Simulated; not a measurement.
# zigzag SiC nanoribbon (N = 3, H/H2 edges): bands by functional and under strain, part 2 of 2

Aim: is the zigzag SiC nanoribbon (N = 3, H/H2 edges) a metal or a semiconductor?

DFT PBE, plane waves, PAW; relaxation of a wire's period (the session's first sound run).

So far, band gap (eV): step 3 (the perfect wire, PBE) 0.301; step 5 (another level of theory, level PBEsol, cutoff 420 eV, PBEsol PBE) 0.285; step 6 (levels at the same atoms, level r2SCAN, cutoff 500 eV, r2SCAN PBE) 0.41. Also conductance of the lead as this run defines it (G₀): step 3 0.00664.

### 7. Another level of theory, level HSE06, cutoff 420 eV

This step: DFT HSE06, plane waves, PAW; levels of a perfect wire at the PBE geometry.

The atoms stay at the PBE geometry and the functional changes. HSE06 mixes in a quarter of short-range exact exchange, which removes part of the self-interaction that closes gaps; it is dear, so the mesh is thinner and no path is run. Against the first PBE run of this kind, the mesh along the wire has 10 points against 26.

Input file input.yaml:

```yaml
crystal:
  lattice:
    - [15.345, 0.0, 0.0]
    - [0.0, 8.76, 0.0]
    - [0.0, 0.0, 3.1293634426]
  atoms:
    - { symbol: H, position: [0.222856147, 0.5, 0.0] }
    - { symbol: Si, position: [0.319930602, 0.5, 0.0] }
    - { symbol: C, position: [0.551511247, 0.5, 0.0] }
    - { symbol: Si, position: [0.667185845, 0.5, 0.0], spin: 0.07 }
    - { symbol: C, position: [0.375602663, 0.5, 0.5] }
    - { symbol: Si, position: [0.492739605, 0.5, 0.5] }
    - { symbol: C, position: [0.734515994, 0.5, 0.5] }
    - { symbol: H, position: [0.778076586, 0.600332928, 0.5] }
    - { symbol: H, position: [0.778076586, 0.399667072, 0.5] }
magnetization:
  spin_polarized: true
kpoints:
  mp_grid: { grid: [1, 1, 10] }
scf:
  occupations: { method: fermi_dirac, width: 0.05 }
hamiltonian:
  xc: hse06
```

Run with:

```
dft run input.yaml --threads 8 --pin off --max-ram 16384MiB --backend cpu --events-out ev --progress --plain --runs-dir out
```

Run time: 20 s. Hardware: 8 threads of Intel Xeon Platinum 8488C (Sapphire Rapids), shared host; peak memory 1.4 GiB.

The cell carries a net spin moment of 1.00 μB and an absolute one of 1.47 μB.

### 8. Another level of theory, level PBE, no spin, cutoff 420 eV

This step: DFT PBE, plane waves, PAW; bands of a perfect wire at the PBE geometry.

The same atoms without spin show what the magnetic order does to the bands. Against the first PBE run of this kind, the mesh along the wire has 20 points against 26.

input.yaml, as its differences from that of step 7:

```diff
@@ -9,3 +9,3 @@
     - { symbol: C, position: [0.551511247, 0.5, 0.0] }
-    - { symbol: Si, position: [0.667185845, 0.5, 0.0], spin: 0.07 }
+    - { symbol: Si, position: [0.667185845, 0.5, 0.0] }
     - { symbol: C, position: [0.375602663, 0.5, 0.5] }
@@ -15,6 +15,5 @@
     - { symbol: H, position: [0.778076586, 0.399667072, 0.5] }
-magnetization:
-  spin_polarized: true
 kpoints:
-  mp_grid: { grid: [1, 1, 10] }
+  mp_grid: { grid: [1, 1, 20] }
+  band_path: { path: ["Γ", Z], npoints: 50 }
 scf:
@@ -22,2 +21,2 @@
 hamiltonian:
-  xc: hse06
+  xc: pbe
```

Run time: 3.6 s. Hardware: 8 threads; peak memory 1 GiB; 26 s of CPU time.

Bands cross the Fermi level, where there was a gap of 0.301 eV under PBE at the relaxed period.

### 9. Strain along the wire, period over the relaxed period 1.06, k-mesh 1×1×19

This step: DFT PBE, plane waves, PAW; relaxation at a fixed period.

The period is set to 1.06 times the relaxed one and the atoms relax within it: strain changes bond lengths and angles, which shifts the bands against each other. Against the first PBE run of this kind, the mesh along the wire has 19 points against 26.

The cell differs from the one that the last finished run ended in (c 3.129 → 3.317 Å).

input.yaml, as its differences from that of step 8:

```diff
@@ -4,3 +4,3 @@
     - [0.0, 8.76, 0.0]
-    - [0.0, 0.0, 3.1293634426]
+    - [0.0, 0.0, 3.3171252492]
   atoms:
@@ -9,3 +9,3 @@
     - { symbol: C, position: [0.551511247, 0.5, 0.0] }
-    - { symbol: Si, position: [0.667185845, 0.5, 0.0] }
+    - { symbol: Si, position: [0.667185845, 0.5, 0.0], spin: 0.07 }
     - { symbol: C, position: [0.375602663, 0.5, 0.5] }
@@ -15,4 +15,6 @@
     - { symbol: H, position: [0.778076586, 0.399667072, 0.5] }
+magnetization:
+  spin_polarized: true
 kpoints:
-  mp_grid: { grid: [1, 1, 20] }
+  mp_grid: { grid: [1, 1, 19] }
   band_path: { path: ["Γ", Z], npoints: 50 }
@@ -22 +24,6 @@
   xc: pbe
+relax:
+  max_steps: 40
+  f_tol: 0.02
+output:
+  stress: true
```

Wall time 17 s (8 threads); peak memory 1.3 GiB.

Relaxation path:

| step | energy less that of the first step (eV) | largest force component (eV/Å) |
| --- | --- | --- |
| 1 | 0.0000 | 0.8213 |
| 2 | -0.0485 | 0.3861 |
| 3 | -0.0553 | 0.0804 |
| 4 | -0.0555 | 0.0403 |
| 5 | -0.0556 | 0.0027 |

The run keeps the 4 symmetry operations that it works with, so distortions that break them were not tested.

The atoms that moved most (Å):

| atom | dx | dy | dz | length |
| --- | --- | --- | --- | --- |
| Si2 | 0.080 | 0.000 | 0.000 | 0.080 |
| H1 | 0.080 | 0.000 | 0.000 | 0.080 |
| C7 | -0.060 | 0.000 | 0.000 | 0.060 |
| H8 | -0.055 | -0.004 | 0.000 | 0.055 |
| H9 | -0.055 | 0.004 | 0.000 | 0.055 |
| Si6 | 0.027 | 0.000 | 0.000 | 0.027 |
| C3 | -0.022 | 0.000 | 0.000 | 0.022 |
| C5 | 0.020 | 0.000 | 0.000 | 0.020 |

Final coordinates:

```xyz
9
Lattice="15.3450 0.0000 0.0000 0.0000 8.7600 0.0000 0.0000 0.0000 3.3171" Properties=species:S:1:pos:R:3
H     3.4993    4.3800    0.0000
Si    4.9891    4.3800    0.0000
C     8.4411    4.3800    0.0000
Si   10.2220    4.3800    0.0000
C     5.7841    4.3800    1.6586
Si    7.5883    4.3800    1.6586
C    11.2113    4.3800    1.6586
H    11.8849    5.2554    1.6586
H    11.8849    3.5046    1.6586
```

Numbers from this step:

```
energy at zero smearing : -2704.6595 eV
total moment            : 0.9999 μB
absolute moment         : 1.354 μB
band gap                : 0.318 eV
```

Electronic bands along the path, in eV, zero at the Fermi level:

| point | up 14 | up 15 | up 16 | up 17 | down 14 | down 15 | down 16 | down 17 |
| --- | --- | --- | --- | --- | --- | --- | --- | --- |
| Γ | -0.31 | 0.31 | 0.75 | 1.10 | 0.51 | 0.74 | 0.98 | 1.46 |
| halfway | -0.20 | 1.04 | 1.60 | 2.17 | 0.67 | 1.60 | 1.94 | 2.45 |
| Z | -0.46 | 0.27 | 0.65 | 2.13 | 0.38 | 1.04 | 1.06 | 2.48 |

The gap is 0.318 eV, against 0.301 eV under PBE at the relaxed period, with an absolute moment of 1.35 μB a cell.

### 10. Strain along the wire, period over the relaxed period 0.94, k-mesh 1×1×21

The period is set to 0.94 times the relaxed one and the atoms relax within it: strain changes bond lengths and angles, which shifts the bands against each other. Against the first PBE run of this kind, the mesh along the wire has 21 points against 26.

The cell differs from the one that the last finished run ended in (c 3.317 → 2.942 Å).

input.yaml, as its differences from that of step 9:

```diff
@@ -4,3 +4,3 @@
     - [0.0, 8.76, 0.0]
-    - [0.0, 0.0, 3.3171252492]
+    - [0.0, 0.0, 2.9416016361]
   atoms:
@@ -18,3 +18,3 @@
 kpoints:
-  mp_grid: { grid: [1, 1, 19] }
+  mp_grid: { grid: [1, 1, 21] }
   band_path: { path: ["Γ", Z], npoints: 50 }
```

Elapsed: 21 s, on 8 threads; peak memory 1.1 GiB.

The steps of the relaxation:

| step | energy less that of the first step (eV) | largest force component (eV/Å) |
| --- | --- | --- |
| 1 | 0.0000 | 1.6227 |
| 2 | -0.1072 | 1.0118 |
| 3 | -0.1534 | 0.1143 |
| 4 | -0.1537 | 0.0624 |
| 5 | -0.1538 | 0.0063 |

Forces are held to the 4 operations that the run works with; a distortion that breaks them can't arise in this run.

The atoms that moved most (Å):

| atom | dx | dy | dz | length |
| --- | --- | --- | --- | --- |
| Si2 | -0.105 | 0.000 | 0.000 | 0.105 |
| H1 | -0.103 | 0.000 | 0.000 | 0.103 |
| C7 | 0.078 | 0.000 | 0.000 | 0.078 |
| H8 | 0.074 | 0.003 | 0.000 | 0.074 |
| H9 | 0.074 | -0.003 | 0.000 | 0.074 |
| Si6 | -0.037 | 0.000 | 0.000 | 0.037 |
| C3 | 0.030 | 0.000 | 0.000 | 0.030 |
| C5 | -0.027 | 0.000 | 0.000 | 0.027 |

The relaxed structure:

```xyz
9
Lattice="15.3450 0.0000 0.0000 0.0000 8.7600 0.0000 0.0000 0.0000 2.9416" Properties=species:S:1:pos:R:3
H     3.3167    4.3800    0.0000
Si    4.8046    4.3800    0.0000
C     8.4929    4.3800    0.0000
Si   10.2531    4.3800    0.0000
C     5.7363    4.3800    1.4708
Si    7.5238    4.3800    1.4708
C    11.3496    4.3800    1.4708
H    12.0140    5.2624    1.4708
H    12.0140    3.4976    1.4708
```

Numbers from this step:

```yaml
energy_at_zero_smearing: -2704.6446 eV
total_moment: 0.1600 μB
absolute_moment: 0.2118 μB
band_gap: 0 eV
```

Bands cross the Fermi level, where there was a gap of 0.301 eV under PBE at the relaxed period, with an absolute moment of 0.21 μB a cell.

### 11. A varied input

This step: DFT LDA, plane waves, PAW; bands of a perfect wire at the PBE geometry; changed: scf.convergence.dr2_threshold = 1e-20, scf.max_iter = 50.

The input of the band run (LDA) is made doubtful on purpose.

input.yaml, as its differences from that of step 10:

```diff
@@ -4,3 +4,3 @@
     - [0.0, 8.76, 0.0]
-    - [0.0, 0.0, 2.9416016361]
+    - [0.0, 0.0, 3.1293634426]
   atoms:
@@ -18,3 +18,3 @@
 kpoints:
-  mp_grid: { grid: [1, 1, 21] }
+  mp_grid: { grid: [1, 1, 20] }
   band_path: { path: ["Γ", Z], npoints: 50 }
@@ -22,8 +22,5 @@
   occupations: { method: fermi_dirac, width: 0.05 }
+  convergence: { dr2_threshold: 1.0e-20 }
+  max_iter: 50
 hamiltonian:
-  xc: pbe
-relax:
-  max_steps: 40
-  f_tol: 0.02
-output:
-  stress: true
+  xc: lda
```

It took 17 s on 8 threads; peak memory 1.1 GiB.

Residual by cycle:

cycle, log10 residual and a bar from the least value:
```
        1        1.4 ##############################
        5       -1.3 #########################
       10       -3.6 #####################
       14       -6.4 ################
       19       -6.4 ################
       23       -7.2 ###############
       28       -3.8 #####################
       32       -3.0 ######################
       37       -5.5 ##################
       41       -8.8 ############
       46      -13.6 ###
       50      -15.2
```

After 50 cycles the residual stands at 5.7e-16, still falling. The cap of 50 cycles in the input ended the loop.

The program's message: “Error: did not converge after 50 iterations: dr2 = 5.66e-16 (threshold 1.00e-20), under the density mixer `msr1`, which `scf.mixing.algorithm: auto` chose by the deck's other keys (a typed `msr1` with …”

The fault put into the input: a threshold that can't be met (scf.convergence.dr2_threshold = 1e-20).

### 12. Results

* cell length, PBE: 3.129 Å
* conductance, PBE: 0.00664 G₀
* gap, PBE: 0.301 eV
* absolute moment, PBE: 1.32 μB
* absolute moment, LDA: 0.631 μB
* gap, PBEsol: 0.285 eV
* absolute moment, PBEsol: 1.27 μB
* gap, r2SCAN: 0.41 eV
* absolute moment, r2SCAN: 1.58 μB
* absolute moment, HSE06: 1.47 μB
* gap, period scaled by 1.06: 0.318 eV
* gap, period scaled by 0.94: none

Under PBE the cell's length is 3.13 Å, the absolute moment is 1.32 μB a cell, and a gap of 0.30 eV makes it a semiconductor. Whether a gap opens depends on the level of theory here: PBE gives 0.30 eV, LDA gives none, PBEsol gives 0.28 eV and r2SCAN gives 0.41 eV. Strain matters: under PBE the gap goes from 0.30 eV to 0 eV at 0.94 times the period and 0.318 eV at 1.06 times the period. Transport is coherent and elastic here: the atoms are frozen, so scattering by vibrations plays no part. Where the gap is under about 0.35 eV, the smearing of 0.05 eV partly fills the band edges in the SCF. No search over magnetic orders was made; another may lie lower.

[Logs are printed without paths, hosts, clocks, repeated set-up lines and the standing remarks that a program may print on its own settings, such as how far it seeks lower states.]

[Hosts, paths, dates, database ids (printed as entryN), source tags and the programs' standing remarks are cut or masked in the printed files.]
